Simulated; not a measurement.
# CsPbCl3 (model cell, started as cubic perovskite with Pb in the octahedra): phonons and vibrational spectra

Task: relax CsPbCl3 (model cell, started as cubic perovskite with Pb in the octahedra), then find its harmonic phonons.

Method: DFT PBEsol, scalar-relativistic, plane waves, PAW.

### Step 1. The structure

It takes space group Pm-3m (No. 221, cubic). The conventional cell has a = 5.880 Å, b = 5.880 Å, c = 5.880 Å, α = 90.00°, β = 90.00°, γ = 90.00°. Nearest to Cs lie 12 Cl at 4.16 Å. Nearest to Pb lie 6 Cl at 2.94 Å. Nearest to Cl lie 2 Pb at 2.94 Å and 4 Cs at 4.16 Å. Farther neighbours and most contacts between anions are not listed.

### Step 2. Bringing the structure to rest

The cell and atoms are relaxed, since residual forces and stress would shift the frequencies.

Input file input.yaml:

```yaml
crystal:
  lattice:
    - [5.88, 0.0, 0.0]
    - [0.0, 5.88, 0.0]
    - [0.0, 0.0, 5.88]
  atoms:
    - { symbol: Cs, position: [0.0, 0.0, 0.0] }
    - { symbol: Pb, position: [0.5, 0.5, 0.5] }
    - { symbol: Cl, position: [0.5, 0.5, 0.0] }
    - { symbol: Cl, position: [0.5, 0.0, 0.5] }
    - { symbol: Cl, position: [0.0, 0.5, 0.5] }
kpoints:
  mp_grid: { grid: [4, 4, 4] }
hamiltonian:
  xc: pbesol
scf:
  occupations: { method: gaussian, width: 0.02 }
output:
  forces: true
  stress: true
  eigenvalues: true
  write_density: true
  write_potential: true
  elf: true
  volumetric_format: npy
relax:
  adjacent_minimum: "off"
  f_tol: 0.005
  max_steps: 80
  cell: { stress_tol: 0.05 }
```

Run with:

```
$ dft run input.yaml --threads 8 --pin off --max-ram 14336MiB --backend cpu --events-out ev --progress --plain --runs-dir out
```

Numbers of over 12 decimals in the logs are rounded to 6 here.

Output:

```text
Engine: dft, x86_64-unknown-linux-gnu
Pseudopotentials: kind: paw
Pseudopotential: Cs, paw, valence charge 9, recommended cutoff 420 eV (normal), Cs.paw
Pseudopotential: Pb, paw, valence charge 14, recommended cutoff 420 eV (normal), Pb.paw
Pseudopotential: Cl, paw, valence charge 7, recommended cutoff 420 eV (normal), Cl.paw
Functional definition: PBEsol
  exchange = pbesol_x
  correlation = pbesol_c
Crystal: 5 atoms, lattice volume = 203.297 Å³
Basis set: ecut = 420 eV, 3911 PW (Γ), exchange–correlation on 80×80×80 points (8 copies of the dense FFT grid, shifted against one another)
Bands: 27, of which v1, the nominal top of the filled ones, is band 22 counted from 1 (21 counted from 0)
Symmetry: 48 space group operations
Space group: Pm-3m (ITA 221), of the structure as read, at distance tolerance 5.9e-5 Å
k-points: 10 of 64
Non-local potential: Cs, projectors of the file, l = 0: 3, l = 1: 2, l = 2: 2, l = 3: 2
Non-local potential: Pb, projectors of the file, l = 0: 2, l = 1: 2, l = 2: 2, l = 3: 2
Non-local potential: Cl, projectors of the file, l = 0: 2, l = 1: 2, l = 2: 2
PAW form: soft (Blöchl's): semilocal exchange-correlation on the pseudo side does not see the compensation charge
PAW frozen core: Cs, regenerated for the run's functional, and the local potential with it (the file was generated under x = pbe(κ = 0.804, μ = 0.219515), c = pbe(β = 0.066725))
PAW frozen core: Pb, regenerated for the run's functional, and the local potential with it (the file was generated under x = pbe(κ = 0.804, μ = 0.219515), c = pbe(β = 0.066725))
PAW frozen core: Cl, regenerated for the run's functional, and the local potential with it (the file was generated under x = pbe(κ = 0.804, μ = 0.219515), c = pbe(β = 0.066725))
PAW one-centre angular grid: Cs, 194 points (default); XC on 64 Gauss nodes
PAW one-centre angular grid: Pb, 590 points (default); XC on 64 Gauss nodes
PAW one-centre angular grid: Cl, 110 points (default); XC on 64 Gauss nodes
Initial density: superposition of atomic densities (neutral atoms: chi_scale 0, normalization atom), corrected by the library's trained network
Initial wavefunctions: pseudopotential atomic-orbital guess
Functional: x = pbesol(κ = 0.804, μ = 0.123457), c = pbesol(β = 0.046)
SCF iter   1: F=—  HF=-20530.390916 eV  |F-HF|=—  |Δ(HF+E_count)|=         —  Δρ=2.72e-3  dr2=2.45e-2  ethr=1.77e-3  ⟨swp⟩=8.5  Hψ=1393  notcnv=0
preconditioner: auto → Resta (q_TF=auto, 2.114 Å⁻¹)  ε∞=2.8  [insulator: Δε(μ)=2.248 eV  Ē_g=12.675 eV  σ=0.020 eV  W_gap=1.00  n_scr=26 (ndim 8)  ℏωp=16.9 eV  f_vac=0.116  D(μ)=0.00/eV (n_scr^D=0)  ε∞_Penn≈2.8]
SCF iter   2: F=—  HF=-20530.383562 eV  |F-HF|=—  |Δ(HF+E_count)|=   7.35e-3  Δρ=8.52e-4  dr2=1.64e-3  ethr=5.58e-5  ⟨swp⟩=2.7  Hψ=503  notcnv=0  defer=10
SCF iter   3: F=—  HF=-20530.383443 eV  |F-HF|=—  |Δ(HF+E_count)|=   1.19e-4  Δρ=3.18e-4  dr2=1.72e-4  ethr=3.74e-6  ⟨swp⟩=2.1  Hψ=458  notcnv=0  defer=10
SCF iter   4: F=—  HF=-20530.383531 eV  |F-HF|=—  |Δ(HF+E_count)|=   8.77e-5  Δρ=6.53e-5  dr2=1.20e-5  ethr=3.92e-7  ⟨swp⟩=2.9  Hψ=427  notcnv=0  defer=10
SCF iter   5: F=—  HF=-20530.383577 eV  |F-HF|=—  |Δ(HF+E_count)|=   4.59e-5  Δρ=1.62e-5  dr2=5.05e-7  ethr=2.73e-8  ⟨swp⟩=2.0  Hψ=433  notcnv=0  defer=10
SCF iter   6: F=-20530.383578 eV  HF=-20530.383578 eV  |F-HF|=1.14e-8  |Δ(HF+E_count)|=   1.17e-6  Δρ=2.11e-6  dr2=1.08e-8  ethr=2.27e-10  ⟨swp⟩=14.7  Hψ=2193  notcnv=0
SCF 1 converged in 6 iterations: F = -20530.383578 eV  dr2 = 1.08e-8
  greatest PAW one-centre occupation: 0.982 electrons in one spin orbital (limit 2), on the Pb atom at site 1 (counted from 0), in its partial waves of l = 2
relax step   1: F+E_penalty+E_count = -20530.38357777 eV  Δ(F+E_penalty+E_count) = +0.000e0 eV  max|allowed force component| = 1.633e-27 eV/Å  Δτ_max = 0.0000 Å  P = -2.427 GPa  Ω = 203.297 Å³  (6 SCF iters, dr2 threshold 1.00e-7 eV, accepted)
Crystal: 5 atoms, lattice volume = 190.385 Å³
Basis set: ecut = 420 eV, 3743 PW (Γ), exchange–correlation on 80×80×80 points (8 copies of the dense FFT grid, shifted against one another)
Initial density: handed on by an earlier stage of this run
Initial wavefunctions: those handed on with the density
iter 1 solved again at ethr=3.01e-5 eV; its pass at ethr=3.10e-3 eV (dr2=1.33e-2 eV) is discarded
SCF iter   1: F=—  HF=-20530.547369 eV  |F-HF|=—  |Δ(HF+E_count)|=         —  Δρ=1.60e-3  dr2=1.27e-2  ethr=3.01e-5  ⟨swp⟩=2.3  Hψ=1754  notcnv=0
preconditioner: auto → Resta (q_TF=auto, 2.137 Å⁻¹)  ε∞=2.8  [insulator: Δε(μ)=2.068 eV  Ē_g=12.889 eV  σ=0.020 eV  W_gap=1.00  n_scr=26 (ndim 8)  ℏωp=17.4 eV  f_vac=0.069  D(μ)=0.00/eV (n_scr^D=0)  ε∞_Penn≈2.8]
SCF iter   2: F=—  HF=-20530.543392 eV  |F-HF|=—  |Δ(HF+E_count)|=   3.98e-3  Δρ=7.81e-4  dr2=2.56e-3  ethr=2.89e-5  ⟨swp⟩=2.9  Hψ=420  notcnv=0
SCF iter   3: F=—  HF=-20530.542495 eV  |F-HF|=—  |Δ(HF+E_count)|=   8.97e-4  Δρ=2.95e-4  dr2=4.19e-4  ethr=5.83e-6  ⟨swp⟩=2.4  Hψ=450  notcnv=0
SCF iter   4: F=—  HF=-20530.542412 eV  |F-HF|=—  |Δ(HF+E_count)|=   8.28e-5  Δρ=6.60e-5  dr2=1.35e-5  ethr=9.53e-7  ⟨swp⟩=2.0  Hψ=386  notcnv=0
SCF iter   5: F=-20530.542420 eV  HF=-20530.542420 eV  |F-HF|=2.30e-7  |Δ(HF+E_count)|=   8.17e-6  Δρ=1.06e-5  dr2=2.35e-7  ethr=1.14e-9  ⟨swp⟩=11.3  Hψ=2473  notcnv=0
SCF 2 converged in 5 iterations: F = -20530.542420 eV  dr2 = 2.35e-7
relax step   2: F+E_penalty+E_count = -20530.54242036 eV  Δ(F+E_penalty+E_count) = -1.588e-1 eV  max|allowed force component| = 1.017e-29 eV/Å  Δτ_max = 0.0000 Å  P = -1.436 GPa  Ω = 190.385 Å³  energy of the carried Pulay correction = +3.112e-4 eV  (5 SCF iters, dr2 threshold 5.00e-7 eV, accepted)
Crystal: 5 atoms, lattice volume = 174.362 Å³
Basis set: ecut = 420 eV, 3407 PW (Γ), exchange–correlation on 80×80×80 points (8 copies of the dense FFT grid, shifted against one another)
iter 1 solved again at ethr=4.76e-5 eV; its pass at ethr=3.10e-3 eV (dr2=2.09e-2 eV) is discarded
SCF iter   1: F=—  HF=-20530.603689 eV  |F-HF|=—  |Δ(HF+E_count)|=         —  Δρ=2.13e-3  dr2=1.98e-2  ethr=4.76e-5  ⟨swp⟩=2.4  Hψ=1808  notcnv=0
preconditioner: auto → Resta (q_TF=auto, 2.169 Å⁻¹)  ε∞=2.9  [insulator: Δε(μ)=1.707 eV  Ē_g=13.155 eV  σ=0.020 eV  W_gap=1.00  n_scr=26 (ndim 8)  ℏωp=18.2 eV  f_vac=0.059  D(μ)=0.00/eV (n_scr^D=0)  ε∞_Penn≈2.9]
SCF iter   2: F=—  HF=-20530.597526 eV  |F-HF|=—  |Δ(HF+E_count)|=   6.16e-3  Δρ=1.09e-3  dr2=4.33e-3  ethr=4.50e-5  ⟨swp⟩=3.0  Hψ=424  notcnv=0
SCF iter   3: F=—  HF=-20530.596032 eV  |F-HF|=—  |Δ(HF+E_count)|=   1.49e-3  Δρ=3.76e-4  dr2=5.79e-4  ethr=9.83e-6  ⟨swp⟩=2.6  Hψ=449  notcnv=0
SCF iter   4: F=—  HF=-20530.595937 eV  |F-HF|=—  |Δ(HF+E_count)|=   9.43e-5  Δρ=8.40e-5  dr2=1.74e-5  ethr=1.32e-6  ⟨swp⟩=2.2  Hψ=394  notcnv=0
SCF iter   5: F=—  HF=-20530.595943 eV  |F-HF|=—  |Δ(HF+E_count)|=   6.05e-6  Δρ=1.04e-5  dr2=2.18e-7  ethr=1.14e-9  ⟨swp⟩=12.0  Hψ=2530  notcnv=0
SCF iter   6: F=-20530.595944 eV  HF=-20530.595944 eV  |F-HF|=8.10e-9  |Δ(HF+E_count)|=   2.85e-7  Δρ=2.00e-6  dr2=5.59e-9  ethr=4.96e-10  ⟨swp⟩=7.6  Hψ=1987  notcnv=0
SCF 3 converged in 6 iterations: F = -20530.595944 eV  dr2 = 5.59e-9
  greatest PAW one-centre occupation: 0.983 electrons in one spin orbital (limit 2), on the Pb atom at site 1 (counted from 0), in its partial waves of l = 2
relax step   3: F+E_penalty+E_count = -20530.59594374 eV  Δ(F+E_penalty+E_count) = -5.352e-2 eV  max|allowed force component| = 1.700e-29 eV/Å  Δτ_max = 0.0000 Å  P = +0.545 GPa  Ω = 174.362 Å³  energy of the carried Pulay correction = +7.270e-4 eV  (6 SCF iters, dr2 threshold 5.00e-7 eV, accepted)
[...]
relax step   4: F+E_penalty+E_count = -20530.60180887 eV  Δ(F+E_penalty+E_count) = -5.865e-3 eV  max|allowed force component| = 2.961e-28 eV/Å  Δτ_max = 0.0000 Å  P = -0.068 GPa  Ω = 178.495 Å³  energy of the carried Pulay correction = +6.164e-4 eV  (5 SCF iters, dr2 threshold 5.00e-7 eV, accepted)
[...]
relax step   5: F+E_penalty+E_count = -20530.60192471 eV  Δ(F+E_penalty+E_count) = -1.158e-4 eV  max|allowed force component| = 1.601e-29 eV/Å  Δτ_max = 0.0000 Å  P = -0.003 GPa  Ω = 178.026 Å³  energy of the carried Pulay correction = +6.288e-4 eV  (5 SCF iters, dr2 threshold 1.16e-8 eV, accepted)
Initial wavefunctions: pseudopotential atomic-orbital guess (no wavefunctions were taken with the density)
iter 1 solved again at ethr=2.28e-7 eV; its pass at ethr=3.10e-3 eV (dr2=1.00e-4 eV) is discarded
SCF iter   1: F=—  HF=-20530.601397 eV  |F-HF|=—  |Δ(HF+E_count)|=         —  Δρ=7.17e-5  dr2=1.60e-6  ethr=2.28e-7  ⟨swp⟩=3.0  Hψ=2225  notcnv=0
preconditioner: auto → Resta (q_TF=auto, 2.161 Å⁻¹)  ε∞=2.9  [insulator: Δε(μ)=1.844 eV  Ē_g=13.106 eV  σ=0.020 eV  W_gap=1.00  n_scr=26 (ndim 8)  ℏωp=18.0 eV  f_vac=0.062  D(μ)=0.00/eV (n_scr^D=0)  ε∞_Penn≈2.9]
SCF iter   2: F=—  HF=-20530.601396 eV  |F-HF|=—  |Δ(HF+E_count)|=   9.91e-7  Δρ=3.52e-5  dr2=3.34e-7  ethr=3.64e-9  ⟨swp⟩=2.0  Hψ=437  notcnv=0
SCF iter   3: F=—  HF=-20530.601397 eV  |F-HF|=—  |Δ(HF+E_count)|=   3.32e-7  Δρ=4.97e-6  dr2=7.81e-9  ethr=7.58e-10  ⟨swp⟩=2.0  Hψ=435  notcnv=0
SCF iter   4: F=—  HF=-20530.601397 eV  |F-HF|=—  |Δ(HF+E_count)|=   7.73e-9  Δρ=2.13e-7  dr2=6.13e-11  ethr=1.77e-11  ⟨swp⟩=2.1  Hψ=479  notcnv=0
SCF iter   5: F=-20530.601397 eV  HF=-20530.601397 eV  |F-HF|=7.28e-12  |Δ(HF+E_count)|=  2.18e-11  Δρ=4.64e-8  dr2=1.88e-12  ethr=1.00e-12  ⟨swp⟩=6.2  Hψ=1335  notcnv=0
SCF 6 converged in 5 iterations: F = -20530.601397 eV  dr2 = 1.88e-12
relax step   6: F+E_penalty+E_count = -20530.60139682 eV  Δ(F+E_penalty+E_count) = +5.279e-4 eV  max|allowed force component| = 3.685e-29 eV/Å  Δτ_max = 0.0000 Å  P = -0.004 GPa  Ω = 178.026 Å³  stress off target by 3.72e-3 GPa  SCF on the basis re-selected at this cell (its energy is not comparable with the rows above)  (5 SCF iters)
basis re-selected at this cell: Δ(F+E_penalty+E_count) = +5.279e-4 eV, ΔP = -0.001 GPa vs the last step (what re-selecting the basis moved, of the pressure what is left beyond the Pulay correction that the steps carried, after the strain that the cell walked since its last selection, with what the two solves' SCF thresholds leave and, on support functions, any second-order correction that the steps lacked; it is no m [...]
SCF converged after 5 iterations
Free energy (F): -20530.601397 eV
Harris-Foulkes:  -20530.601397 eV  (|F-HF|=7.28e-12)
Internal energy: -20530.601397 eV  (E = F + TS)
E sigma→0 (E₀):  -20530.601397 eV
Fermi energy:    4.779607 eV
--- Per-component energies (eV) ---
  E_band       = -241.672435
  E_kinetic    = 911.131689
  E_local      = -2682.404121  (includes V_loc(G=0)·N_el)
  E_nonlocal   = 470.214991
  E_hartree    = 1012.946175
  E_xc         = -710.300819
  E_vxc        = -623.443913  (∫ρ·V_xc dr)
  E_paw        = -17161.107444  (= ΣΔE_a)
  E_vpaw       = -343.063752  (= ΣTr[D̂ρ^β])
  E_aug_tail   = 0.000328  (compensation charges beyond the density's cutoff)
  E_ewald      = -2371.523770
  E_core_change = 0.441573  (= ΣΔE_core)
  E_smearing   = -0.000000  (= −TS)
  E_closure    = 0.000000  (closes the sum)
  Σ components = -20530.601397   (vs F -20530.601397, Δ=0.00e0)
--- Forces (eV/Å), atoms counted from 1 ---
  atom   1  Cs    -0.00000000     0.00000000     0.00000000
  atom   2  Pb     0.00000000    -0.00000000    -0.00000000
  atom   3  Cl    -0.00000000     0.00000000     0.00000000
  atom   4  Cl    -0.00000000    -0.00000000    -0.00000000
  atom   5  Cl     0.00000000    -0.00000000    -0.00000000
  max |Σ_I F_I| component: 4.71e-29 eV/Å
--- Stress (GPa, compression-positive) ---
       -0.003719       0.000000      -0.000000
        0.000000      -0.003719       0.000000
       -0.000000       0.000000      -0.003719
  P = ⅓ Tr σ = -0.0037 GPa (-0.037 kbar)
--- Band table (eV; the first three rows and the last of 10) ---
  k-point 0: bands = [... 18 lower, 1.3058, 1.4097, 1.4097, 1.4097, 7.1207, 8.1366, 8.1366, 9.0196, ... 1 higher]
  k-point 1: bands = [... 18 lower, 1.2551, 1.3554, 1.3554, 1.4918, 7.6229, 8.4225, 8.5427, 8.6538, ... 1 higher]
  k-point 2: bands = [... 18 lower, 1.2036, 1.3015, 1.3015, 2.2045, 6.7922, 8.4966, 9.0517, 9.1072, ... 1 higher]
  k-point 9: bands = [... 18 lower, 1.7335, 1.7335, 1.7335, 3.8579, 5.7015, 5.7015, 5.7015, 8.8870, ... 1 higher]
--- Relaxed structure (5 steps of the walk, 5 accepted, 1 SCFs on fresh bases) ---
  F+E_penalty+E_count = -20530.60139682 eV   max|allowed force component| = 3.685e-29 eV/Å   (the final SCF, on the basis selected at the relaxed cell)
  cell:  # Å, volume = 178.0264 Å³
    - [5.625504, 0, 0]
    - [0, 5.625504, 0]
    - [0, 0, 5.625504]
  atoms:
    - { symbol: Cs, position: [0, 0, 0] }
    - { symbol: Pb, position: [0.5, 0.5, 0.5] }
    - { symbol: Cl, position: [0.5, 0.5, 0] }
    - { symbol: Cl, position: [0.5, 0, 0.5] }
    - { symbol: Cl, position: [0, 0.5, 0.5] }
```

The job ended after 17 s (8 threads of AMD EPYC 7R43, shared host; peak memory 0.7 GiB).

The steps of the relaxation:

```tsv
step	energy less that of the first step (eV)	largest force component (eV/Å)	pressure (GPa)	volume (Å³)
1	0.0000	0.0000	-2.43	203.30
2	-0.1588	0.0000	-1.44	190.39
3	-0.2124	0.0000	0.55	174.36
4	-0.2182	0.0000	-0.07	178.49
5	-0.2183	0.0000	0.00	178.03
6*	-0.2178	0.0000	0.00	178.03
```

Relaxation steps marked * repeat the geometry before them on a plane-wave basis chosen anew for their cell, so energy and pressure can jump there.

The run keeps the 48 symmetry operations that it works with, so distortions that break them were not tested.

```tsv
conventional cell, symmetrised	before	after	change
a (Å)	5.880	5.626	-4.3 %
b (Å)	5.880	5.626	-4.3 %
c (Å)	5.880	5.626	-4.3 %
volume (Å³/atom)	40.66	35.61	-12.4 %
```

The relaxed structure:

```xyz
5
Lattice="5.6255 0.0000 0.0000 0.0000 5.6255 0.0000 0.0000 0.0000 5.6255" Properties=species:S:1:pos:R:3 pbc="T T T"
Cs    0.0000    0.0000    0.0000
Pb    2.8128    2.8128    2.8128
Cl    2.8128    2.8128    0.0000
Cl    2.8128    0.0000    2.8128
Cl    0.0000    2.8128    2.8128
```

This step gave:

* pressure: -0.003719 GPa
* gap on the k-mesh: 1.844 eV
* volume per atom: 35.61 Å³
* direct gap on mesh: 1.844 eV

ELF in the ac plane at fractional y = 0.500, with atoms of Pb and Cl within 0.2 Å of it. It is the smooth field of the valence electrons, not physical close to the nuclei.

Ten even steps from '0' (0.00) to '9' (0.88), each cell a mean:
```
0003799768985100
0001589999973000
2100157887631001
6420012333200135
9852012332210378
9984134444422699
8995244112423798
4896243001433896
6896243001433897
9985134334422799
9973123444311589
7631011222100157
3200135665420013
0000378999852000
0002699889984100
0003799648996200
```
Columns run along a (5.6 Å), rows up along c (5.6 Å). Atoms in or near the plane, at fractional coordinates: Pb at (0.50, 0.50), Cl at (0.50, 0.00), Cl at (0.00, 0.50).

Valence density in the ac plane at fractional y = 0.500, with atoms of Pb and Cl within 0.2 Å of it. It is the smooth field of the valence electrons, not physical close to the nuclei.

Ten steps, logarithmic in the rise over the least value, from '0' (0.0 e/Å³) to '9' (8.5 e/Å³), each cell a mean:
```
0000246656531000
0000135665421000
0000123444210000
1100012332110011
3221112333211123
5532124665321245
6653246887532456
4653347998633465
5653247998633466
6542235776422356
4321123444211234
2110012232110112
0000012333210000
0000124555320000
0000135666521000
0000246546531000
```
Columns run along a (5.6 Å), rows up along c (5.6 Å). Atoms in or near the plane, at fractional coordinates: Pb at (0.50, 0.50), Cl at (0.50, 0.00), Cl at (0.00, 0.50).

Electrostatic potential energy in the ac plane at fractional y = 0.500, with atoms of Pb and Cl within 0.2 Å of it. With pseudopotentials it is smooth inside the atoms' cores, unlike the true potential.

Ten even steps from '0' (-46 eV) to '9' (9 eV), each cell a mean:
```
9999984001699999
9999997435899999
9999999888999999
9999999989999999
9999998778899999
5799985223789986
0279862121389851
0058851342278830
0168851231279840
3589973112589974
8999987556899998
9999999888999999
9999999889999999
9999998657999999
9999995102799999
9999983000599999
```
Columns run along a (5.6 Å; values clipped at the 3rd and 97th percentile), rows up along c (5.6 Å). Atoms in or near the plane, at fractional coordinates: Pb at (0.50, 0.50), Cl at (0.50, 0.00), Cl at (0.00, 0.50).

In this step the volume went from 40.66 to 35.61 Å³/atom.

### Step 3. Bringing the structure to rest

The relaxation is repeated from its end on the same settings, as a check that it has come to rest.

input.yaml, the sections that differ from step 2:

```yaml
crystal:
  lattice:
    - [5.6255042697, 0.0, 0.0]
    - [0.0, 5.6255042697, 0.0]
    - [0.0, 0.0, 5.6255042697]
  atoms:
    - { symbol: Cs, position: [0.0, 0.0, 0.0] }
    - { symbol: Pb, position: [0.5, 0.5, 0.5] }
    - { symbol: Cl, position: [0.5, 0.5, 0.0] }
    - { symbol: Cl, position: [0.5, 0.0, 0.5] }
    - { symbol: Cl, position: [0.0, 0.5, 0.5] }
output:
  forces: true
  stress: true
  eigenvalues: true
# kpoints, hamiltonian, scf, relax: as in step 2
```

Output:

```text
[...]
Crystal: 5 atoms, lattice volume = 178.026 Å³
Basis set: ecut = 420 eV, 3431 PW (Γ), exchange–correlation on 80×80×80 points (8 copies of the dense FFT grid, shifted against one another)
Bands: 27, of which v1, the nominal top of the filled ones, is band 22 counted from 1 (21 counted from 0)
Symmetry: 48 space group operations
[...]
k-points: 10 of 64
[...]
--- Relaxed structure (1 steps of the walk, 1 accepted, 1 SCFs on fresh bases) ---
[...]
cell:  # Å, volume = 178.0264 Å³
    - [5.6255042697, 0.0, 0.0]
    - [0.0, 5.6255042697, 0.0]
    - [0.0, 0.0, 5.6255042697]
  atoms:
    - { symbol: Cs, position: [0.0, 0.0, 0.0] }
    - { symbol: Pb, position: [0.5, 0.5, 0.5] }
    - { symbol: Cl, position: [0.5, 0.5, 0.0] }
    - { symbol: Cl, position: [0.5, 0.0, 0.5] }
    - { symbol: Cl, position: [0.0, 0.5, 0.5] }
[key lines of the parts left out:]
SCF converged after 5 iterations
Free energy (F): -20530.601397 eV
Fermi energy:    4.779606 eV
P = ⅓ Tr σ = -0.0037 GPa (-0.037 kbar)
```

Elapsed: 6.6 s, on 8 threads; peak memory 0.65 GiB.

Little changed from the start: no atom moved by 0.005 Å and no cell edge by 0.1 %.

Numbers from this step:

```yaml
pressure: -0.003720 GPa
```

In this step the volume went from 35.61 to 35.61 Å³/atom.

### Step 4. Relaxing to small forces for the phonons

Phonons need a cell at rest on their own settings, so the relaxation is repeated with tight tolerances on forces and stress, using the mesh and the filling of the phonon run that follows.

Changes to input.yaml since step 3:

```diff
@@ -16,3 +16,3 @@
 scf:
-  occupations: { method: gaussian, width: 0.02 }
+  occupations: { method: fixed }
 output:
@@ -23,4 +23,4 @@
   adjacent_minimum: "off"
-  f_tol: 0.005
-  max_steps: 80
-  cell: { stress_tol: 0.05 }
+  f_tol: 0.001
+  max_steps: 60
+  cell: { stress_tol: 0.01 }
```

Output:

```text
[...]
Crystal: 5 atoms, lattice volume = 178.026 Å³
Basis set: ecut = 420 eV, 3431 PW (Γ), exchange–correlation on 80×80×80 points (8 copies of the dense FFT grid, shifted against one another)
Bands: 27, of which v1, the nominal top of the filled ones, is band 22 counted from 1 (21 counted from 0)
Symmetry: 48 space group operations
[...]
k-points: 10 of 64
[...]
--- Relaxed structure (1 steps of the walk, 1 accepted, 1 SCFs on fresh bases) ---
[...]
cell:  # Å, volume = 178.0264 Å³
    - [5.6255042697, 0.0, 0.0]
    - [0.0, 5.6255042697, 0.0]
    - [0.0, 0.0, 5.6255042697]
  atoms:
    - { symbol: Cs, position: [0.0, 0.0, 0.0] }
    - { symbol: Pb, position: [0.5, 0.5, 0.5] }
    - { symbol: Cl, position: [0.5, 0.5, 0.0] }
    - { symbol: Cl, position: [0.5, 0.0, 0.5] }
    - { symbol: Cl, position: [0.0, 0.5, 0.5] }
[key lines of the parts left out:]
SCF converged after 6 iterations
Free energy (F): -20530.601397 eV
Fermi energy:    3.857942 eV
P = ⅓ Tr σ = -0.0037 GPa (-0.037 kbar)
```

Elapsed: 6.6 s, on 8 threads; peak memory 0.63 GiB; 18 s of CPU time.

Little changed from the start: no atom moved by 0.005 Å and no cell edge by 0.1 %.

Numbers from this step:

```
pressure : -0.003719 GPa
```

The forces vanish by symmetry and the pressure is -0.004 GPa, within the tolerances set. The cell now holds 35.61 Å³/atom.

(Continued in part 2 of 2.)

[Logs are printed without paths, hosts, clocks, repeated set-up lines and the standing remarks that a program may print on its own settings, such as how far it seeks lower states.]

[Hosts, paths, dates, database ids (printed as entryN), source tags and the programs' standing remarks are cut or masked in the printed files.]
